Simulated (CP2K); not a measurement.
Two runs for the C K edge of azetidine. Run A: CP2K XAS_TDP, all-electron GAPW, PBEh(45%), aug-cc-pVDZ, TDA, no relativity. Run B differs in one setting.

First lines with a strength over 0.0015. A:

| atom | energy (eV) | states | strength, one atom |
| --- | --- | --- | --- |
| C1 (bonded to 2 C and 2 H) | 283.82 | 1 | 0.0071 |
|  | 284.25 | 1 | 0.0143 |
|  | 284.46 | 1 | 0.0098 |
|  | 284.54 | 1 | 0.0040 |
|  | 285.51 | 1 | 0.0061 |
| C2 (bonded to C, N and 2 H), 2 alike | 284.33 | 1 | 0.0127 |
|  | 284.70 | 1 | 0.0158 |
|  | 284.96 | 1 | 0.0178 |
|  | 286.18 | 1 | 0.0093 |
|  | 286.31 | 1 | 0.0031 |

B:

| atom | energy (eV) | states | strength, one atom |
| --- | --- | --- | --- |
| C1 (bonded to 2 C and 2 H) | 288.59 | 1 | 0.0128 |
|  | 288.90 | 1 | 0.0286 |
|  | 289.15 | 1 | 0.0277 |
|  | 289.53 | 1 | 0.0051 |
|  | 290.48 | 1 | 0.0137 |
| C2 (bonded to C, N and 2 H), 2 alike | 288.98 | 1 | 0.0320 |
|  | 289.25 | 1 | 0.0256 |
|  | 289.61 | 1 | 0.0277 |
|  | 290.45 | 1 | 0.0057 |
|  | 291.12 | 1 | 0.0130 |

Question: Which was it: GW2X switched on, scalar relativity switched on, the functional, the basis?

The functional (functional from PBEh(45%) to PBEh(60%); the lines alone don't name the new value). A functional moves all lines by electronvolts and changes their spacings and strengths. Against PBEh(45%) in aug-cc-pVDZ, the leading line moves by +4.65 eV, to 288.98 eV; the strength of C2's goes from 0.0127 to 0.0320, so the two may not be the same state. For C1 the rule picks another line of the list in the two runs, so no shift is given. The next line of C2 over the strength cut lies 0.27 eV higher, against 0.37.

Run times and hardware (CP2K, core-level spectrum, C3H7N, 11 atoms, basis aug-cc-pVDZ), all on 2 threads of Arm Neoverse V1, shared host:

| level | wall time |
| --- | --- |
| PBEh(45%), all-electron | 52 s |
| PBEh(60%), all-electron | 53 s |

[Hosts, paths, dates, database ids (printed as entryN), source tags and the programs' standing remarks are cut or masked in the printed files.]
